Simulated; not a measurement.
**Ru/1 ML Ni on Ru(0001), hcp site, 2 substrate layers: which magnetic order is lowest**

Does Ru/1 ML Ni on Ru(0001), hcp site, 2 substrate layers prefer parallel or opposed moments?

Program: an electronic-structure code. Level of theory: PBE; plane-wave spin-polarised DFT, collinear, PAW, relaxation of atoms; PAW set soft_1. Results are calculated unless marked as measured.

### 1. The starting structure

The cell holds 4 atoms: 3 Ru and 1 Ni. Cell: a = 2.706 Å, b = 2.706 Å, c = 20.280 Å, α = 90.0°, β = 90.0°, γ = 120.0°. pseudomorphic film on the measured substrate lattice, hard-sphere layer spacings, unrelaxed, 14 A of vacuum. Vacuum lies along c.

Coordinates:

```cif
data_structure
_symmetry_space_group_name_H-M 'P 1'
_symmetry_Int_Tables_number 1
_cell_length_a 2.7058
_cell_length_b 2.7058
_cell_length_c 20.2799
_cell_angle_alpha 90.000
_cell_angle_beta 90.000
_cell_angle_gamma 120.000
_cell_volume 128.58
loop_
_atom_site_label
_atom_site_type_symbol
_atom_site_fract_x
_atom_site_fract_y
_atom_site_fract_z
_atom_site_occupancy
Ru1 Ru 0.00000 0.00000 0.34517 1
Ru2 Ru 0.66667 0.33333 0.45074 1
Ni3 Ni 0.00000 0.00000 0.55278 1
Ru4 Ru 0.66667 0.33333 0.65483 1
```

### 2. A first, coarse relaxation

The free atoms are relaxed at fixed cell.

Contents of input.yaml:

```yaml
crystal:
  lattice:
    - [2.7058, 0.0, 0.0]
    - [-1.3529, 2.343292, 0.0]
    - [0.0, 0.0, 20.279877]
  atoms:
    - { symbol: Ru, position: [0.0, 0.0, 0.34517] }
    - { symbol: Ru, position: [0.666667, 0.333333, 0.45074] }
    - { symbol: Ni, position: [0.0, 0.0, 0.552785], spin: 1.0 }
    - { symbol: Ru, position: [0.666667, 0.333333, 0.65483] }
magnetization:
  spin_polarized: true
kpoints:
  mp_grid: { grid: [10, 10, 1] }
hamiltonian:
  xc: pbe
  pseudopotentials: { kind: paw, paw: { folder: soft_1 } }
scf:
  occupations: { method: fermi_dirac, width: 0.05 }
  lower_state_search: "off"
relax:
  adjacent_minimum: "off"
  f_tol: 0.05
  max_steps: 40
```

Started as:

```console
$ dft run input.yaml --threads 4 --pin off --max-ram 8192MiB --backend cpu --events-out ev --progress --plain --runs-dir out
```

Numbers of over 12 decimals in the logs are rounded to 6 here.

The program printed:

```text
Warning: the atoms were moved onto the symmetric positions of the space group found under crystal.symmetry.tolerance 1.0e-5 (fractional; no operation is sought that the atoms, as they stand in a round, miss by more than twice it, and no atom is moved by as much as it), and the run uses the moved positions. Before a round's move an operation carried an atom to 1.35e-6 Å from where it should land, the largest such dist [...]
Engine: dft, aarch64-unknown-linux-gnu
Pseudopotentials: kind: paw
Pseudopotential: Ru, paw, valence charge 16, recommended cutoff 420 eV (normal), soft_1/Ru.paw
Pseudopotential: Ni, paw, valence charge 18, recommended cutoff 420 eV (normal), soft_1/Ni.paw
Functional definition: PBE
  parameter kappa = 0.804
  parameter beta = 0.066725
  exchange = pbe_x(kappa = kappa, mu = beta*pi^2/3)
  correlation = pbe_c(beta = beta)
Crystal: 4 atoms, lattice volume = 128.584 Å³
Basis set: ecut = 420 eV, 2533 PW (Γ), exchange–correlation on 40×40×288 points (8 copies of the dense FFT grid, shifted against one another)
Bands: 41, of which v1, the nominal top of the filled ones, is band 33 counted from 1 (32 counted from 0)
Symmetry: 6 space group operations
Space group: P3m1 (ITA 156), of the structure as read, at distance tolerance 5.0e-5 Å
Magnetic group: BNS 156.49 (UNI 1279), of the structure as read, at distance tolerance 5.0e-5 Å
k-points: 14 of 100 (time reversal used)
Non-local potential: Ru, projectors of the file, l = 0: 3, l = 1: 2, l = 2: 2, l = 3: 1
Non-local potential: Ni, projectors of the file, l = 0: 3, l = 1: 2, l = 2: 3, l = 3: 1
PAW form: soft (Blöchl's): semilocal exchange-correlation on the pseudo side does not see the compensation charge
PAW one-centre angular grid: Ru, 590 points (default); XC on 64 Gauss nodes
PAW one-centre angular grid: Ni, 590 points (default); XC on 64 Gauss nodes
Initial density: superposition of atomic densities (neutral atoms: chi_scale 0, normalization atom)
Starting moments: Σ|m| = 1 μB on 1 of 4 sites
Initial wavefunctions: pseudopotential atomic-orbital guess
Functional: x = pbe(κ = 0.804, μ = 0.219515), c = pbe(β = 0.066725)
SCF iter   1: F=—  HF=-23478.424920 eV  |F-HF|=—  |Δ(HF+E_count)|=         —  Δρ=1.06e-1 (↑5.02e-2 ↓1.06e-1)  dr2=6.56e1  dr2_m=1.55e0  M=0.131 μB ∫|m|=0.162 μB  β_m=0.30  ethr=3.10e-3  ⟨swp⟩=9.6  Hψ=5297  notcnv=0  defer=3
preconditioner: auto → LDOS  [metal: Δε(μ)=0.089 eV  Ē_g=6.007 eV  σ=0.050 eV  W_gap=0.39  n_scr=14 (ndim 8)  ℏωp=19.1 eV  f_vac=0.513  D(μ)=5.35/eV (n_scr^D=34)]
spin=Collinear: LDOS preconditioning applied to the charge; magnetization (m = ρ↑ − ρ↓) channel mixes plain (no charge-response kernel on spin).
SCF iter   2: F=—  HF=-23474.744257 eV  |F-HF|=—  |Δ(HF+E_count)|=    3.68e0  Δρ=6.40e-2 (↑2.87e-2 ↓6.40e-2)  dr2=2.51e1  dr2_m=5.93e-1  M=0.224 μB ∫|m|=0.247 μB  β_m=0.30  ethr=3.10e-3  ⟨swp⟩=2.4  Hψ=2240  notcnv=0  defer=16
SCF iter   3: F=—  HF=-23473.868001 eV  |F-HF|=—  |Δ(HF+E_count)|=   8.76e-1  Δρ=7.35e-2 (↑5.75e-2 ↓7.35e-2)  dr2=4.22e1  dr2_m=8.01e-2  M=0.620 μB ∫|m|=0.780 μB  β_m=1.00  ethr=3.10e-3  ⟨swp⟩=2.7  Hψ=2318  notcnv=0  defer=16
SCF iter   4: F=—  HF=-23473.350195 eV  |F-HF|=—  |Δ(HF+E_count)|=   5.18e-1  Δρ=2.00e-2 (↑1.03e-2 ↓2.00e-2)  dr2=8.13e-1  dr2_m=1.87e-1  M=0.416 μB ∫|m|=0.532 μB  β_m=0.30  ethr=3.10e-3  ⟨swp⟩=2.2  Hψ=1569  notcnv=0  defer=15
SCF iter   5: F=—  HF=-23473.387326 eV  |F-HF|=—  |Δ(HF+E_count)|=   3.71e-2  Δρ=1.54e-2 (↑1.54e-2 ↓9.58e-3)  dr2=1.89e0  dr2_m=1.47e-2  M=0.534 μB ∫|m|=0.670 μB  β_m=1.00  ethr=1.23e-3  ⟨swp⟩=2.0  Hψ=1422  notcnv=0  defer=15
SCF iter   6: F=—  HF=-23473.420915 eV  |F-HF|=—  |Δ(HF+E_count)|=   3.36e-2  Δρ=9.21e-3 (↑9.21e-3 ↓7.04e-3)  dr2=7.18e-1  dr2_m=2.18e-3  M=0.553 μB ∫|m|=0.694 μB  β_m=0.30  ethr=1.23e-3  ⟨swp⟩=1.9  Hψ=1339  notcnv=0  defer=16
[...]
iter 16 did not close the SCF: its close was put off for a magnetic moment that had not settled (scf_convergence_deferred on its scf_iter line)
SCF iter  16: F=-23473.417199 eV  HF=-23473.417200 eV  |F-HF|=9.77e-7  |Δ(HF+E_count)|=   6.76e-6  Δρ=4.84e-5 (↑4.34e-5 ↓4.84e-5)  dr2=2.32e-6  dr2_m=1.99e-6  M=0.421 μB ∫|m|=0.493 μB  β_m=0.93  ethr=1.41e-8  ⟨swp⟩=2.0  Hψ=3788  notcnv=0
iter 17 did not close the SCF: its close was put off for a magnetic moment that had not settled (scf_convergence_deferred on its scf_iter line)
SCF iter  17: F=-23473.417199 eV  HF=-23473.417202 eV  |F-HF|=3.44e-6  |Δ(HF+E_count)|=   1.93e-6  Δρ=5.88e-5 (↑5.88e-5 ↓3.08e-5)  dr2=4.32e-6  dr2_m=1.50e-6  M=0.419 μB ∫|m|=0.490 μB  β_m=0.95  ethr=3.51e-9  ⟨swp⟩=1.6  Hψ=3450  notcnv=0
iter 18 did not close the SCF: its close was put off for a magnetic moment that had not settled (scf_convergence_deferred on its scf_iter line)
SCF iter  18: F=-23473.417204 eV  HF=-23473.417204 eV  |F-HF|=2.57e-7  |Δ(HF+E_count)|=   1.78e-6  Δρ=2.70e-5 (↑2.50e-5 ↓2.70e-5)  dr2=6.62e-7  dr2_m=7.54e-7  M=0.414 μB ∫|m|=0.482 μB  β_m=0.97  ethr=3.51e-9  ⟨swp⟩=2.0  Hψ=3838  notcnv=0
iter 19 did not close the SCF: its close was put off for a magnetic moment that had not settled (scf_convergence_deferred on its scf_iter line)
SCF iter  19: F=-23473.417204 eV  HF=-23473.417205 eV  |F-HF|=5.46e-7  |Δ(HF+E_count)|=   9.42e-7  Δρ=2.36e-5 (↑2.36e-5 ↓2.00e-5)  dr2=9.74e-7  dr2_m=3.94e-7  M=0.412 μB ∫|m|=0.480 μB  β_m=0.97  ethr=1.00e-9  ⟨swp⟩=2.0  Hψ=3628  notcnv=0
SCF iter  20: F=-23473.417205 eV  HF=-23473.417205 eV  |F-HF|=5.14e-7  |Δ(HF+E_count)|=   4.65e-7  Δρ=1.58e-5 (↑1.44e-5 ↓1.58e-5)  dr2=6.47e-7  dr2_m=1.83e-7  M=0.410 μB ∫|m|=0.478 μB  ethr=1.00e-9  ⟨swp⟩=1.4  Hψ=3379  notcnv=0
SCF 1 converged in 20 iterations: F = -23473.417205 eV  dr2 = 6.47e-7
[...]
relax step   1: F+E_penalty+E_count = -23473.41720498 eV  Δ(F+E_penalty+E_count) = +0.000e0 eV  max|allowed force component| = 1.106e0 eV/Å  Δτ_max = 0.0000 Å  (20 SCF iters, dr2 threshold 6.25e-5 eV, accepted)
[...]
relax step   2: F+E_penalty+E_count = -23473.44854938 eV  Δ(F+E_penalty+E_count) = -3.134e-2 eV  max|allowed force component| = 1.199e0 eV/Å  Δτ_max = 0.1592 Å  (13 SCF iters, dr2 threshold 7.64e-5 eV, accepted)
[...]
relax step   4: F+E_penalty+E_count = -23473.49584485 eV  Δ(F+E_penalty+E_count) = -5.427e-4 eV  max|allowed force component| = 3.976e-3 eV/Å  Δτ_max = 0.0068 Å  (14 SCF iters, accepted)
SCF converged after 14 iterations
Magnetization: 0.3008 μB (33.1504 up, 32.8496 down)
Absolute magnetization: 0.3413 μB (∫|ρ↑−ρ↓|, with the PAW one-centre terms)
Spin contamination: 0.0167 ħ² per cell (⟨S²⟩ above its minimum at these occupations)
Per-site moments (μB) at R_I (Å): [(-0.010199, 1.057432), (0.00861515, 1.057432), (0.179389, 1.048173), (0.114554, 1.048173)]
Free energy (F): -23473.495845 eV
Harris-Foulkes:  -23473.495845 eV  (|F-HF|=1.09e-11)
Internal energy: -23473.448613 eV  (E = F + TS)
E sigma→0 (E₀):  -23473.472229 eV
Entropy (-TS):   -0.047232 eV (-11.808 meV/atom)
Fermi energy:    5.957881 eV
--- Per-component energies (eV) ---
  E_band       = -1494.003520
  E_kinetic    = 1711.715208
  E_local      = -84964.109521  (includes V_loc(G=0)·N_el)
  E_nonlocal   = 1124.607164
  E_hartree    = 41437.632850
  E_xc         = -618.303732
  E_vxc        = -784.288949  (∫ρ·V_xc dr)
  E_paw        = -12161.466720  (= ΣΔE_a)
  E_vpaw       = -1457.196446  (= ΣTr[D̂ρ^β])
  E_aug_tail   = 0.002925  (compensation charges beyond the density's cutoff)
  E_ewald      = 29996.473213
  E_smearing   = -0.047232  (= −TS)
  E_closure    = -0.000000  (closes the sum)
  Σ components = -23473.495845   (vs F -23473.495845, Δ=0.00e0)
--- Forces (eV/Å), atoms counted from 1 ---
  atom   1  Ru     0.00000000     0.00000000    -0.00033829
  atom   2  Ru     0.00000000    -0.00000000    -0.00278730
  atom   3  Ni     0.00000000    -0.00000000    -0.00084623
  atom   4  Ru     0.00000000    -0.00000000     0.00397784
  max |Σ_I F_I| component: 6.03e-6 eV/Å
--- Relaxed structure (4 steps of the walk, 4 accepted, 0 SCFs on fresh bases) ---
  F+E_penalty+E_count = -23473.49584485 eV   max|allowed force component| = 3.976e-3 eV/Å
  atoms:
    - { symbol: Ru, position: [-2.7755575615628914e-17, 1.850372590034581e-17, 0.349766] }
    - { symbol: Ru, position: [0.666667, 0.333333, 0.449987] }
    - { symbol: Ni, position: [-2.7755575615628914e-17, 1.850372590034581e-17, 0.552475] }
    - { symbol: Ru, position: [0.666667, 0.333333, 0.651296] }
```

Wall time 22 s (4 threads of Arm Neoverse V2, shared host); peak memory 0.47 GiB.

The steps of the relaxation:

```csv
step,energy less that of the first step (eV),largest force component (eV/Å)
1,0.0000,1.1056
2,-0.0313,1.1991
3,-0.0781,0.0893
4,-0.0786,0.0040
```

Forces are held to the 6 operations that the run works with; a distortion that breaks them can't arise in this run.

The atoms that moved most (Å):

```csv
atom,dx,dy,dz,length
Ru1,0.000,0.000,0.093,0.093
Ru4,0.000,0.000,-0.072,0.072
Ru2,0.000,0.000,-0.015,0.015
Ni3,0.000,0.000,-0.006,0.006
```

The relaxed structure:

```xyz
4
Lattice="2.7058 0.0000 0.0000 -1.3529 2.3433 0.0000 0.0000 0.0000 20.2799" Properties=species:S:1:pos:R:3
Ru    0.0000    0.0000    7.0932
Ru    1.3529    0.7811    9.1257
Ni    0.0000    0.0000   11.2041
Ru    1.3529    0.7811   13.2082
```

The relaxation ends 20 meV an atom lower, with a largest force component of 0.0040 eV/Å.

### 3. Relaxation

The relaxation goes on from the geometry reached so far.

input.yaml, the sections that differ from step 2:

```yaml
crystal:
  lattice:
    - [2.70580027, 0.0, 0.0]
    - [-1.35290013, 2.34329177, 0.0]
    - [0.0, 0.0, 20.279877]
  atoms:
    - { symbol: Ru, position: [0.0, 0.0, 0.3497665] }
    - { symbol: Ru, position: [0.66666667, 0.33333333, 0.44998745] }
    - { symbol: Ni, position: [0.0, 0.0, 0.55247485], spin: 1.0 }
    - { symbol: Ru, position: [0.66666667, 0.33333333, 0.6512962] }
kpoints:
  mp_grid: { grid: [14, 14, 1] }
relax:
  adjacent_minimum: "off"
  f_tol: 0.01
  max_steps: 60
# magnetization, hamiltonian, scf: as in step 2
```

The program printed:

```text
[...]
Crystal: 4 atoms, lattice volume = 128.584 Å³
Basis set: ecut = 420 eV, 2533 PW (Γ), exchange–correlation on 40×40×288 points (8 copies of the dense FFT grid, shifted against one another)
Bands: 41, of which v1, the nominal top of the filled ones, is band 33 counted from 1 (32 counted from 0)
Symmetry: 6 space group operations
[...]
k-points: 24 of 196 (time reversal used)
[...]
Starting moments: Σ|m| = 1 μB on 1 of 4 sites
[...]
SCF iter   1: F=—  HF=-23478.474481 eV  |F-HF|=—  |Δ(HF+E_count)|=         —  Δρ=1.05e-1 (↑4.99e-2 ↓1.05e-1)  dr2=6.50e1  dr2_m=1.55e0  M=0.092 μB ∫|m|=0.139 μB  β_m=0.30  ethr=3.10e-3  ⟨swp⟩=9.4  Hψ=9161  notcnv=0  defer=2
[...]
SCF iter  20: F=-23473.456168 eV  HF=-23473.456168 eV  |F-HF|=5.28e-8  |Δ(HF+E_count)|=   2.31e-8  Δρ=4.61e-6 (↑3.85e-6 ↓4.61e-6)  dr2=8.69e-8  dr2_m=1.16e-8  M=0.730 μB ∫|m|=0.779 μB  ethr=1.82e-9  ⟨swp⟩=2.5  Hψ=6609  notcnv=0
SCF 1 converged in 20 iterations: F = -23473.456168 eV  dr2 = 8.69e-8
[...]
relax step   1: F+E_penalty+E_count = -23473.45616833 eV  Δ(F+E_penalty+E_count) = +0.000e0 eV  max|allowed force component| = 1.064e-1 eV/Å  Δτ_max = 0.0000 Å  (20 SCF iters, dr2 threshold 2.50e-6 eV, accepted)
[...]
relax step   2: F+E_penalty+E_count = -23473.45654978 eV  Δ(F+E_penalty+E_count) = -3.814e-4 eV  max|allowed force component| = 3.853e-2 eV/Å  Δτ_max = 0.0082 Å  (12 SCF iters, dr2 threshold 7.08e-7 eV, accepted)
[...]
relax step   3: F+E_penalty+E_count = -23473.45661720 eV  Δ(F+E_penalty+E_count) = -6.743e-5 eV  max|allowed force component| = 1.906e-3 eV/Å  Δτ_max = 0.0029 Å  (12 SCF iters, accepted)
SCF converged after 12 iterations
Magnetization: 0.7441 μB (33.3720 up, 32.6280 down)
Absolute magnetization: 0.7917 μB (∫|ρ↑−ρ↓|, with the PAW one-centre terms)
[...]
Per-site moments (μB) at R_I (Å): [(-0.00967024, 1.060230), (0.026679, 1.060230), (0.348294, 1.047810), (0.335171, 1.047810)]
Free energy (F): -23473.456617 eV
[...]
Internal energy: -23473.403237 eV  (E = F + TS)
E sigma→0 (E₀):  -23473.429927 eV
Entropy (-TS):   -0.053380 eV (-13.345 meV/atom)
Fermi energy:    5.943234 eV
[...]
--- Forces (eV/Å), atoms counted from 1 ---
  atom   1  Ru    -0.00000000     0.00000000    -0.00021724
  atom   2  Ru     0.00000000     0.00000000     0.00168512
  atom   3  Ni     0.00000000    -0.00000000    -0.00189558
  atom   4  Ru    -0.00000000     0.00000000     0.00046884
  max |Σ_I F_I| component: 4.11e-5 eV/Å
--- Relaxed structure (3 steps of the walk, 3 accepted, 0 SCFs on fresh bases) ---
  F+E_penalty+E_count = -23473.45661720 eV   max|allowed force component| = 1.906e-3 eV/Å
  atoms:
    - { symbol: Ru, position: [-9.396794152491875e-18, -1.8503717008154228e-17, 0.349505] }
    - { symbol: Ru, position: [0.666667, 0.333333, 0.450148] }
    - { symbol: Ni, position: [-9.208607591957005e-18, -1.8503717008154225e-17, 0.552553] }
    - { symbol: Ru, position: [0.666667, 0.333333, 0.651319] }
```

Elapsed: 24 s, on 4 threads; peak memory 0.52 GiB; 94 s of CPU time.

The steps of the relaxation:

```csv
step,energy less that of the first step (eV),largest force component (eV/Å)
1,0.0000,0.1064
2,-0.0004,0.0385
3,-0.0004,0.0019
```

Forces are held to the 6 operations that the run works with; a distortion that breaks them can't arise in this run.

Final coordinates:

```cif
data_structure
_symmetry_space_group_name_H-M 'P 1'
_symmetry_Int_Tables_number 1
_cell_length_a 2.7058
_cell_length_b 2.7058
_cell_length_c 20.2799
_cell_angle_alpha 90.000
_cell_angle_beta 90.000
_cell_angle_gamma 120.000
_cell_volume 128.58
loop_
_atom_site_label
_atom_site_type_symbol
_atom_site_fract_x
_atom_site_fract_y
_atom_site_fract_z
_atom_site_occupancy
Ru1 Ru 0.00000 0.00000 0.34951 1
Ru2 Ru 0.66667 0.33333 0.45015 1
Ni3 Ni 0.00000 0.00000 0.55255 1
Ru4 Ru 0.66667 0.33333 0.65132 1
```

### 4. Run 1 (ferro +)

The density is converged from the given moments; the state reached depends on that start.

All moments start parallel, the simplest order.

input.yaml, the sections that differ from step 3:

```yaml
crystal:
  lattice:
    - [2.70580027, 0.0, 0.0]
    - [-1.35290013, 2.34329177, 0.0]
    - [0.0, 0.0, 20.279877]
  atoms:
    - { symbol: Ru, position: [0.0, 0.0, 0.34950523] }
    - { symbol: Ru, position: [0.66666667, 0.33333333, 0.4501478] }
    - { symbol: Ni, position: [0.0, 0.0, 0.55255282], spin: 1.0 }
    - { symbol: Ru, position: [0.66666667, 0.33333333, 0.65131915] }
checkpoint:
  write: ground.run
  compress: false
  write_wavefunctions: false
  write_every: 100000
# magnetization, kpoints, hamiltonian, scf: as in step 3
# relax: removed
```

The program printed:

```text
[...]
Crystal: 4 atoms, lattice volume = 128.584 Å³
Basis set: ecut = 420 eV, 2533 PW (Γ)
Bands: 41, of which v1, the nominal top of the filled ones, is band 33 counted from 1 (32 counted from 0)
Symmetry: 6 space group operations
[...]
k-points: 24 of 196 (time reversal used)
[...]
Starting moments: Σ|m| = 1 μB on 1 of 4 sites
[...]
SCF iter   1: F=—  HF=-23478.477971 eV  |F-HF|=—  |Δ(HF+E_count)|=         —  Δρ=1.06e-1 (↑4.99e-2 ↓1.06e-1)  dr2=6.53e1  dr2_m=1.55e0  M=0.091 μB ∫|m|=0.139 μB  β_m=0.30  ethr=3.10e-3  ⟨swp⟩=9.3  Hψ=9142  notcnv=0  defer=2
[...]
SCF iter  26: F=-23473.456601 eV  HF=-23473.456601 eV  |F-HF|=5.16e-9  |Δ(HF+E_count)|=   2.06e-9  Δρ=1.22e-6 (↑1.22e-6 ↓9.15e-7)  dr2=5.68e-9  dr2_m=2.87e-10  M=0.744 μB ∫|m|=0.792 μB  ethr=1.89e-11  ⟨swp⟩=1.4  Hψ=5499  notcnv=0
SCF 1 converged in 26 iterations: F = -23473.456601 eV  dr2 = 5.68e-9
[...]
SCF converged after 26 iterations
Magnetization: 0.7442 μB (33.3721 up, 32.6279 down)
Absolute magnetization: 0.7918 μB (∫|ρ↑−ρ↓|, with the PAW one-centre terms)
[...]
Per-site moments (μB) at R_I (Å): [(-0.00965843, 1.060230), (0.026663, 1.060230), (0.348303, 1.047810), (0.335288, 1.047810)]
Free energy (F): -23473.456601 eV
[...]
Internal energy: -23473.403224 eV  (E = F + TS)
E sigma→0 (E₀):  -23473.429912 eV
Entropy (-TS):   -0.053377 eV (-13.344 meV/atom)
Fermi energy:    5.943279 eV
[...]
```

Run time: 12 s. Hardware: 4 threads; peak memory 0.48 GiB; 47 s of CPU time.

Site moment by atom:

```csv
atom,site moment (μB)
Ru1,-0.010
Ru2,0.027
Ni3,0.348
Ru4,0.335
```

The run ends ferromagnetic, with moments up to 0.348 μB.

(Continued in part 2 of 2.)

[Logs and program files are shortened in this print: banners, set-up blocks, solver, clock and traceback lines can be left out without a mark of their own.]

[Logs are printed without paths, hosts, clocks, repeated set-up lines and the standing remarks that a program may print on its own settings, such as how far it seeks lower states.]

[Hosts, paths, dates, database ids (printed as entryN), source tags and the programs' standing remarks are cut or masked in the printed files.]

[Where a cell is said to come from a database of computed structures, the database is the Materials Project.]
